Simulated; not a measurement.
# What GeSe2 (model cell, started as fluorite) distorts into

Aim: this structure of GeSe2 (model cell, started as fluorite) is to be tested for unstable modes, and one is followed downhill.

Method: DFT PBE, scalar-relativistic, plane waves, PAW; PAW set soft_1.

The structure was built from a prototype and need not be the compound's stable phase.

**1. Set-up**

Symmetry: Fm-3m, No. 225, cubic system. Conventional cell: a = 6.599 Å, b = 6.599 Å, c = 6.599 Å, α = 90.00°, β = 90.00°, γ = 90.00°. Nearest to Ge lie 8 Se at 2.86 Å. Se has 4 Ge at 2.86 Å nearest. Farther neighbours and most contacts between anions are not listed.

**2. Phonons on a q mesh**

The cell comes from relaxations at this level that are not shown. Stability and thermal properties need the whole zone. Linear response on a 4×4×4 q mesh gives force constants as far as a supercell of that size would.

input.yaml reads:

```yaml
crystal:
  lattice:
    - [0.0, 3.2996480438, 3.2996480438]
    - [3.2996480438, 0.0, 3.2996480438]
    - [3.2996480438, 3.2996480438, 0.0]
  atoms:
    - { symbol: Ge, position: [0.0, 0.0, 0.0] }
    - { symbol: Se, position: [0.25, 0.25, 0.25] }
    - { symbol: Se, position: [0.75, 0.75, 0.75] }
kpoints:
  mp_grid: { grid: [12, 12, 12] }
hamiltonian:
  xc: pbe
  pseudopotentials: { kind: paw, paw: { folder: soft_1 } }
scf:
  occupations: { method: methfessel_paxton, width: 0.2 }
output:
  eigenvalues: true
phonons:
  method: dfpt
  qmesh: [4, 4, 4]
  temperatures: { t_max: 1000, t_step: 50 }
  qpath:
    path:
      - [[0.0, 0.0, 0.0], [0.5, 0.0, 0.5], [0.625, 0.25, 0.625]]
      - [[0.375, 0.375, 0.75], [0.0, 0.0, 0.0], [0.5, 0.5, 0.5], [0.5, 0.25, 0.75], [0.5, 0.0, 0.5]]
    npoints: 10
```

Launch:

```bash
$ dft run input.yaml --threads 4 --pin off --max-ram 10240MiB --backend cpu --events-out ev --progress --plain --runs-dir out
```

Numbers of over 12 decimals in the logs are rounded to 6 here.

Log:

```text
Warning: phonons: the dynamical matrix that this run interpolates holds no multipole term above the dipole-dipole one, and a site of this crystal is no centre of inversion, so its interpolated transverse optical and acoustic branches and sound speeds can stay off near Gamma, and the density of states and the thermodynamics with them. What a run solves at a wave vector of phonons.qpoints, Gamma apart, where the deck admits one, is free of this, and under fd what a larger phonons.supercell samples
Engine: dft, aarch64-unknown-linux-gnu
Pseudopotentials: kind: paw
Pseudopotential: Ge, paw, valence charge 14, recommended cutoff 420 eV (normal), soft_1/Ge.paw
Pseudopotential: Se, paw, valence charge 16, recommended cutoff 420 eV (normal), soft_1/Se.paw
Functional definition: PBE
  parameter kappa = 0.804
  parameter beta = 0.066725
  exchange = pbe_x(kappa = kappa, mu = beta*pi^2/3)
  correlation = pbe_c(beta = beta)
Crystal: 3 atoms, lattice volume = 71.851 Å³
Basis set: ecut = 420 eV, 1411 PW (Γ), exchange–correlation on 64×64×64 points (8 copies of the dense FFT grid, shifted against one another)
Bands: 28, of which v1, the nominal top of the filled ones, is band 23 counted from 1 (22 counted from 0)
Symmetry: 48 space group operations
k-points: 72 of 1728
Non-local potential: Ge, projectors of the file, l = 0: 2, l = 1: 2, l = 2: 3, l = 3: 1
Non-local potential: Se, projectors of the file, l = 0: 2, l = 1: 2, l = 2: 3, l = 3: 1
PAW form: soft (Blöchl's): semilocal exchange-correlation on the pseudo side does not see the compensation charge
PAW one-centre angular grid: Ge, 590 points (default); XC on 64 Gauss nodes
PAW one-centre angular grid: Se, 590 points (default); XC on 64 Gauss nodes
Initial density: superposition of atomic densities (chi_scale 0.1, normalization cell, long waves kept (reshape's long-wave potential 0.00 eV rms))
Initial wavefunctions: pseudopotential atomic-orbital guess
Functional: x = pbe(κ = 0.804, μ = 0.219515), c = pbe(β = 0.066725)
SCF iter   1: F=—  HF=-15232.720992 eV  |F-HF|=—  |Δ(HF+E_count)|=         —  Δρ=2.99e-2  dr2=1.06e0  ethr=3.10e-3  ⟨swp⟩=5.6  Hψ=7886  notcnv=0
preconditioner: auto → LDOS  [metal: Δε(μ)=0.013 eV  Ē_g=9.155 eV  σ=0.200 eV  W_gap=0.05  n_scr=14 (ndim 8)  ℏωp=17.5 eV  f_vac=0.063  D(μ)=2.56/eV (n_scr^D=14)  β→1.0]
SCF iter   2: F=—  HF=-15232.409625 eV  |F-HF|=—  |Δ(HF+E_count)|=   3.11e-1  S|Δr|=    0.00e0  Δρ=1.20e-2  dr2=6.63e-2  ethr=2.31e-3  ⟨swp⟩=3.0  Hψ=4079  notcnv=0  defer=7
SCF iter   3: F=—  HF=-15232.384780 eV  |F-HF|=—  |Δ(HF+E_count)|=   2.48e-2  S|Δr|=    0.00e0  Δρ=3.54e-3  dr2=1.33e-2  ethr=1.44e-4  ⟨swp⟩=2.0  Hψ=4000  notcnv=0  defer=7
SCF iter   4: F=—  HF=-15232.371068 eV  |F-HF|=—  |Δ(HF+E_count)|=   1.37e-2  S|Δr|=    0.00e0  Δρ=1.21e-3  dr2=1.83e-3  ethr=2.90e-5  ⟨swp⟩=2.0  Hψ=3195  notcnv=0  defer=7
SCF iter   5: F=—  HF=-15232.369887 eV  |F-HF|=—  |Δ(HF+E_count)|=   1.18e-3  S|Δr|=    0.00e0  Δρ=2.15e-4  dr2=4.05e-5  ethr=3.98e-6  ⟨swp⟩=2.0  Hψ=3702  notcnv=0  defer=7
SCF iter   6: F=—  HF=-15232.369852 eV  |F-HF|=—  |Δ(HF+E_count)|=   3.47e-5  S|Δr|=    0.00e0  Δρ=5.82e-5  dr2=3.28e-6  ethr=8.81e-8  ⟨swp⟩=2.0  Hψ=3751  notcnv=0  defer=4
SCF iter   7: F=—  HF=-15232.369853 eV  |F-HF|=—  |Δ(HF+E_count)|=   1.28e-6  S|Δr|=    0.00e0  Δρ=1.01e-5  dr2=1.18e-7  ethr=7.14e-9  ⟨swp⟩=2.0  Hψ=2599  notcnv=0  defer=4
SCF iter   8: F=—  HF=-15232.369853 eV  |F-HF|=—  |Δ(HF+E_count)|=   8.28e-8  S|Δr|=    0.00e0  Δρ=2.05e-6  dr2=4.81e-9  ethr=2.57e-10  ⟨swp⟩=2.0  Hψ=2614  notcnv=0  defer=4
SCF iter   9: F=—  HF=-15232.369853 eV  |F-HF|=—  |Δ(HF+E_count)|=  9.60e-10  S|Δr|=    0.00e0  Δρ=1.61e-7  dr2=1.38e-11  ethr=1.05e-11  ⟨swp⟩=2.0  Hψ=2739  notcnv=0  defer=4
SCF iter  10: F=-15232.369853 eV  HF=-15232.369853 eV  |F-HF|=5.46e-12  |Δ(HF+E_count)|=  1.82e-11  S|Δr|=    0.00e0  Δρ=2.39e-8  dr2=5.91e-13  ethr=1.00e-12  ⟨swp⟩=5.3  Hψ=9035  notcnv=0
SCF 1 converged in 10 iterations: F = -15232.369853 eV  dr2 = 5.91e-13
  greatest PAW one-centre occupation: 1.000 electrons in one spin orbital (limit 2), on the Se atom at site 2 (counted from 0), in its partial waves of l = 2
Initial density: read from a saved state, or passed on in memory by an earlier SCF of this step, an earlier step, the calling program or the single point that the run made first
iter 1 solved again at ethr=2.96e-8 eV; its pass at ethr=3.10e-3 eV (dr2=1.36e-5 eV) is discarded
SCF iter   1: F=—  HF=-15232.369851 eV  |F-HF|=—  |Δ(HF+E_count)|=         —  Δρ=2.41e-7  dr2=2.31e-11  ethr=2.96e-8  ⟨swp⟩=2.9  Hψ=12987  notcnv=0
eigensolver tolerance schedule: the retry pair's looser diagonalisation over-reported the residual by 589012.25 of it (diagonalisation noise at an unbounded share of the residual, at the tolerance the schedule requests for it); recorded, not acted on — ethr = c·dr2/N_el stays at c = 1.0e-1
preconditioner: auto → LDOS  [metal: Δε(μ)=0.023 eV  Ē_g=9.330 eV  σ=0.200 eV  W_gap=0.10  n_scr=14 (ndim 8)  ℏωp=17.5 eV  f_vac=0.083  D(μ)=2.82/eV (n_scr^D=14)  β→1.0]
SCF iter   2: F=—  HF=-15232.369853 eV  |F-HF|=—  |Δ(HF+E_count)|=   2.12e-6  S|Δr|=    0.00e0  Δρ=3.47e-7  dr2=5.08e-11  ethr=1.00e-12  ⟨swp⟩=3.0  Hψ=4878  notcnv=0
SCF iter   3: F=-15232.369853 eV  HF=-15232.369853 eV  |F-HF|=1.09e-11  |Δ(HF+E_count)|=  4.73e-11  S|Δr|=    0.00e0  Δρ=1.37e-7  dr2=6.28e-12  ethr=1.00e-12  ⟨swp⟩=2.3  Hψ=6192  notcnv=0
SCF 2 converged in 3 iterations: F = -15232.369853 eV  dr2 = 6.28e-12
phonons: the bands overlap, so this run is a metal and interpolates without the dipole-dipole term. If the crystal is really an insulator or semiconductor, its LO-TO splitting is missing
NSCF: frozen V_eff on 72 k-points
NSCF: frozen V_eff on 163 k-points
DFPT response loops at q = (0, 0, 0) (fractional): preconditioner auto → Kerker (q_TF=auto, 2.533 Å⁻¹) (partly filled bands, converged f_vac=0.083); β = 1.00, the filter's whole step (`scf.mixing.beta` (0.50) is not read by the response loops under this deck's `scf.mixing.preconditioner`; to damp them name `kerker` or `kerker_dos`, under which they read `scf.mixing.beta`, and type it under 1.00, their step now; both keys bind the ground state too); Broyden in place of MSR1
NSCF: frozen V_eff on 1872 k-points
DFPT response loops at q = (0, 0, 0.25) (fractional): mixed as the last ones told, above
NSCF: frozen V_eff on 952 k-points
DFPT response loops at q = (0, 0, -0.5) (fractional): mixed as the last ones told, above
NSCF: frozen V_eff on 1020 k-points
DFPT response loops at q = (0, 0.25, 0.25) (fractional): mixed as the last ones told, above
NSCF: frozen V_eff on 3456 k-points
DFPT response loops at q = (0, 0.25, -0.5) (fractional): mixed as the last ones told, above
NSCF: frozen V_eff on 1872 k-points
DFPT response loops at q = (0, 0.25, -0.25) (fractional): mixed as the last ones told, above
NSCF: frozen V_eff on 560 k-points
DFPT response loops at q = (0, -0.5, -0.5) (fractional): mixed as the last ones told, above
NSCF: frozen V_eff on 1020 k-points
DFPT response loops at q = (0.25, -0.5, -0.25) (fractional): mixed as the last ones told, above
SCF converged after 10 iterations
Stability not checked: this state was not tested for a lower state beside it, because cold or Methfessel-Paxton smearing, or corrected tetrahedra, fill the levels in a way that the test cannot read (fill_not_monotonic; see scf.lower_state_search)
Free energy (F): -15232.369853 eV
Harris-Foulkes:  -15232.369853 eV  (|F-HF|=5.46e-12)
Internal energy: -15232.369145 eV  (E = F + TS)
E sigma→0 (E₀):  -15232.369676 eV
Entropy (-TS):   -0.000708 eV (-0.236 meV/atom)
Fermi energy:    7.767938 eV
--- Per-component energies (eV) ---
  E_band       = -931.555439
  E_kinetic    = 309.244427
  E_local      = -7364.338615  (includes V_loc(G=0)·N_el)
  E_nonlocal   = -494.958803
  E_hartree    = 3759.938877
  E_xc         = -240.625167
  E_vxc        = -243.868218  (∫ρ·V_xc dr)
  E_paw        = -6267.522310  (= ΣΔE_a)
  E_vpaw       = -657.511213  (= ΣTr[D̂ρ^β])
  E_aug_tail   = -0.000727  (compensation charges beyond the density's cutoff)
  E_ewald      = -4934.106826
  E_smearing   = -0.000708  (= −TS)
  E_closure    = -0.000000  (closes the sum)
  Σ components = -15232.369853   (vs F -15232.369853, Δ=0.00e0)
--- Band table (eV; the first three rows and the last of 72) ---
  k-point 0: bands = [... 19 lower, 4.8226, 4.8226, 6.3121, 6.3121, 6.3121, 9.7973, 9.7973, 9.7973, ... 1 higher]
  k-point 1: bands = [... 19 lower, 4.7887, 4.7887, 6.2915, 6.2915, 6.7565, 9.8042, 9.8494, 9.8494, ... 1 higher]
  k-point 2: bands = [... 19 lower, 4.7087, 4.7087, 6.2113, 6.2113, 7.5253, 9.9898, 10.0444, 10.0444, ... 1 higher]
  k-point 71: bands = [... 19 lower, 4.9553, 4.9553, 6.9502, 8.5050, 8.6891, 10.8813, 12.1042, 12.1042, ... 1 higher]
--- Phonons (Γ-DFPT): 2 representative perturbations + reference (Σ response iterations 6) ---
  ASR residual: 4.811e-5 → 0.000e0 eV/Å²; symmetrization residual: 9.953e-7 eV/Å²
  ASR residual per site (eV/Å²): 4.81e-5 8.36e-6 8.36e-6
  Γ frequencies (cm⁻¹): 0.00 0.00 0.00 68.61 68.61 68.61 88.32 88.32 88.32
--- Phonons (arbitrary-q DFPT): 8 irreducible q on the 4×4×4 mesh ---
  q = [0.0000, 0.0000, 0.0000] (star 1, of the zone-centre solve; hermiticity 1.48e-6, symmetrization 3.80e-11): -0.00 0.00 0.00 68.61 68.61 68.61 88.32 88.32 88.32
  q = [0.0000, 0.0000, 0.2500] (star 8, 2 solved perturbations on 936 of 1728 k-point pairs; hermiticity 3.08e-6, symmetrization 1.62e-9): -52.47 -52.47 -34.68 43.67 52.31 52.31 77.57 87.04 87.04
  q = [0.0000, 0.0000, -0.5000] (star 4, 2 solved perturbations on 476 of 1728 k-point pairs; hermiticity 3.99e-5, symmetrization 3.94e-5): -85.61 -53.50 -53.50 -50.72 59.35 59.35 62.55 62.55 75.90
  q = [0.0000, 0.2500, 0.2500] (star 6, 4 solved perturbations in 1608 linear systems a pass and spin channel, the states on 510 of 1728 k-point pairs; hermiticity 5.76e-6, symmetrization 4.65e-8): -36.82 -27.01 -25.96 -25.96 48.67 48.67 51.64 88.97 88.97
  q = [0.0000, 0.2500, -0.5000] (star 24, 4 solved perturbations in 5328 linear systems a pass and spin channel, the states on 1728 of 1728 k-point pairs; hermiticity 4.29e-6, symmetrization 3.82e-8): -102.97 -58.92 -46.77 15.25 21.98 73.00 76.94 82.35 86.25
  q = [0.0000, 0.2500, -0.2500] (star 12, 4 solved perturbations in 2892 linear systems a pass and spin channel, the states on 936 of 1728 k-point pairs; hermiticity 1.53e-5, symmetrization 4.96e-6): -75.61 -61.18 -46.04 -35.36 53.64 60.53 62.87 68.97 87.47
  q = [0.0000, -0.5000, -0.5000] (star 3, 4 solved perturbations in 886 linear systems a pass and spin channel, the states on 280 of 1728 k-point pairs; hermiticity 4.00e-6, symmetrization 2.56e-8): -121.12 -37.54 -37.54 -10.44 -10.44 59.02 67.49 67.49 99.05
  q = [0.2500, -0.5000, -0.2500] (star 6, 4 solved perturbations in 1544 linear systems a pass and spin channel, the states on 510 of 1728 k-point pairs; hermiticity 1.91e-5, symmetrization 9.56e-6): -105.38 -54.92 -54.92 -35.68 -18.55 52.21 65.47 65.47 104.24
  sum rule: each row above includes the acoustic sum rule's correction from the zone centre's row sums; it moved no ω² by more than (0.42 cm⁻¹)²
  mesh force constants: q→R imaginary residual 2.50e-17; ASR residual 4.811e-5 → 0.000e0 eV/Å²; symmetrization residual 4.441e-16 eV/Å²
  interpolated dispersion: 62 rows × 9 modes
  density of states and harmonic sums: on the 16×16×16 q-mesh, interpolated from the force constants of a 4×4×4 supercell (no non-analytic term)
  largest difference from the sums on the solved wave vectors: F 9.90e-3 eV, S 1.18e-5 and C_V 2.03e-6 eV/K
  zero-point energy: 0.021435 eV/cell   skipped modes (ω ≤ 0): 522, of them read as no rigid motion or as one in doubt: 519 (3.646e0 modes/cell left out, lowest -121.12 cm⁻¹)   left out of the sums: 4.05e-1 of the cell's modes: C_V's classical limit lies that fraction below 3 k_B per atom; for a crystal, a wire or a layer, F and S can be off by more, and a phonons.interpolated_qmesh denser along its periods is the remedy for the sampling
```

Run time: 16 min. Hardware: 4 threads of Arm Neoverse V2, shared host; peak memory 6.7 GiB.

The column dr2 measures how far the density is from self-consistency, as an energy; F and HF (Harris–Foulkes) agree once it is small.

This step gave:

```
volume per atom                                         : 23.95 Å³
gap on the k-mesh                                       : 0 eV
sum-rule residual before enforcement                    : 4.81e-5 eV/Å²
lowest frequency on the path                            : -121.1 cm⁻¹
point group                                             : m-3m
highest frequency on the path or at a solved wavevector : 104.2 cm⁻¹
highest optical mode at the zone centre (no LO-TO term) : 88.32 cm⁻¹
lowest optical zone-centre mode                         : 68.61 cm⁻¹
lowest mode on the q mesh (acoustic modes at Γ apart)   : -121.1 cm⁻¹
```

Frequencies (cm⁻¹) solved at each irreducible wavevector; negative means imaginary. Frequencies by wavevector, by row:

```tsv
q in reciprocal lattice units	star	mode 1	mode 2	mode 3	mode 4	mode 5	mode 6	mode 7	mode 8	mode 9
0 0 0	1	0	0	0	68.6	68.6	68.6	88.3	88.3	88.3
0 0 0.25	8	-52.5	-52.5	-34.7	43.7	52.3	52.3	77.6	87	87
0 0 -0.5	4	-85.6	-53.5	-53.5	-50.7	59.4	59.4	62.5	62.5	75.9
0 0.25 0.25	6	-36.8	-27	-26	-26	48.7	48.7	51.6	89	89
0 0.25 -0.5	24	-103	-58.9	-46.8	15.2	22	73	76.9	82.3	86.2
0 0.25 -0.25	12	-75.6	-61.2	-46	-35.4	53.6	60.5	62.9	69	87.5
0 -0.5 -0.5	3	-121.1	-37.5	-37.5	-10.4	-10.4	59	67.5	67.5	99
0.25 -0.5 -0.25	6	-105.4	-54.9	-54.9	-35.7	-18.6	52.2	65.5	65.5	104.2
```

Interpolated from a 4×4×4 q mesh. Phonon branches along the path, in cm⁻¹:

```tsv
point	branch 1	branch 2	branch 3	branch 4	branch 5	branch 6	branch 7	branch 8	branch 9
Γ	0	0	0	69	69	69	88	88	88
halfway	-37	-27	-26	-26	49	49	52	89	89
X	-121	-38	-38	-10	-10	59	68	68	99
halfway	-118	-38	-36	-36	-24	65	68	70	101
U	-110	-51	-39	-32	-32	62	71	75	100
jump to K	-110	-51	-39	-32	-32	62	71	75	100
halfway	-65	-49	-40	29	49	56	68	76	91
Γ	0	0	0	69	69	69	88	88	88
halfway	-52	-52	-35	44	52	52	78	87	87
L	-86	-54	-54	-51	59	59	62	62	76
halfway	-98	-61	-53	18	34	67	68	79	85
W	-105	-55	-55	-36	-18	52	66	66	104
halfway	-116	-57	-38	-34	23	62	66	70	103
X	-121	-38	-38	-10	-10	59	68	68	99
```

The phonon branches as a text plot (rows in cm⁻¹):

```
    100 |           *******                             *********
     90 |******** **       ******************          *
     81 |  *     ***            ****      ******  *****
     71 |** *    *  **************   ****      *** ******  ******
     62 | ***       ************  ****  ***      **  * **********
     53 |  *********           ******      ****** **     ****
     43 |       *            **  ***      ***       **
     34 |        *                                   **
     24 |                   *   *   *    *   *         *     **
     15 |         **                 *  *  *       *  * *   *  *
      6 | *                         **
     -4 |* *                      **  **                        *
    -13 | * *       ***                 *              * * *
    -23 |    ***      **   *   * *   *   *    *           *     *
    -32 |  *    *****  ******       *     * *           **** ***
    -41 |   *  *     ******* ** **         *   *  *         *****
    -51 |    **          ****  ** **        **  ************  *
    -60 |                    *****           ***  ** ****  ***
    -69 |                                     *     *
    -79 |       *            **                **
    -88 |                   *                    ****
    -98 |        *         *                         ****
   -107 |         **      *                              ****
   -116 |           ******                                   ****
         Γ           X  U|K            Γ         L        W     X
```

Symmetry leaves 8 wavevectors to solve. The lowest mode among them, the acoustic zeros apart, lies at q = (0, -0.5, -0.5) and is imaginary, 121.1i cm⁻¹, so the energy falls along it.

**3. The mode frozen in, largest atomic shift 0 Å**

The mode followed lies at q = (0, -0.5, -0.5) with frequency 121.1i cm⁻¹, the softest among the wavevectors solved. At small amplitude the distorted cell has space group no. 137 by a symmetry search on the positions. The undistorted cell that holds it gives the zero of energy on the same k mesh.

System of this step: GeSe2 (model cell, started as fluorite). The structure is cubic, space group Fm-3m (No. 225). The conventional cell has a = 6.599 Å, b = 6.599 Å, c = 6.599 Å, α = 90.00°, β = 90.00°, γ = 90.00°. Ge has 8 Se at 2.86 Å nearest. Se has 4 Ge at 2.86 Å nearest. Farther neighbours and most contacts between anions are not listed.

input.yaml, the sections that differ from step 2:

```yaml
crystal:
  lattice:
    - [0.0, -3.2996480438, -3.2996480438]
    - [0.0, 3.2996480438, -3.2996480438]
    - [6.5992960877, 0.0, 0.0]
  atoms:
    - { symbol: Ge, position: [0.5, 0.5, 0.5] }
    - { symbol: Ge, position: [0.0, 0.0, 0.0] }
    - { symbol: Se, position: [0.0, 0.5, 0.75] }
    - { symbol: Se, position: [0.5, 0.0, 0.25] }
    - { symbol: Se, position: [0.0, 0.5, 0.25] }
    - { symbol: Se, position: [0.5, 0.0, 0.75] }
kpoints:
  mp_grid: { grid: [8, 8, 6] }
output:
  forces: true
  stress: true
  eigenvalues: true
# hamiltonian, scf: as in step 2
# phonons: removed
```

Log:

```text
[...]
Crystal: 6 atoms, lattice volume = 143.702 Å³
Basis set: ecut = 420 eV, 2799 PW (Γ), exchange–correlation on 64×64×90 points (8 copies of the dense FFT grid, shifted against one another)
Bands: 56, of which v1, the nominal top of the filled ones, is band 46 counted from 1 (45 counted from 0)
Symmetry: 32 space group operations
[...]
k-points: 60 of 384
[...]
k-point 0: bands = [... 42 lower, 6.3117, 6.3119, 6.3119, 8.2647, 8.2647, 8.9717, 9.7967, 9.7967, ... 6 higher]
  k-point 1: bands = [... 42 lower, 6.4139, 6.5426, 6.5426, 8.1466, 8.1466, 8.5597, 9.5479, 10.0058, ... 6 higher]
  k-point 2: bands = [... 42 lower, 6.5340, 6.9813, 6.9813, 7.6143, 7.8397, 7.8397, 9.2246, 9.6389, ... 6 higher]
  k-point 59: bands = [... 42 lower, 6.9500, 6.9500, 8.5026, 8.5026, 8.6864, 8.6864, 10.8824, 10.8824, ... 6 higher]
[key lines of the parts left out:]
SCF converged after 8 iterations
Free energy (F): -30464.743345 eV
Fermi energy:    7.777028 eV
P = ⅓ Tr σ = 0.0081 GPa (0.081 kbar)
```

The job ended after 7.7 s (4 threads; peak memory 0.69 GiB; 30 s of CPU time).

This step gave:

* pressure: 0.008120 GPa
* energy from the undistorted cell: 0 meV/atom

The run ends at a pressure of 0.01 GPa.

(Part 1 of 3 ends here.)

[Logs are printed without paths, hosts, clocks, repeated set-up lines and the standing remarks that a program may print on its own settings, such as how far it seeks lower states.]

[Hosts, paths, dates, database ids (printed as entryN), source tags and the programs' standing remarks are cut or masked in the printed files.]
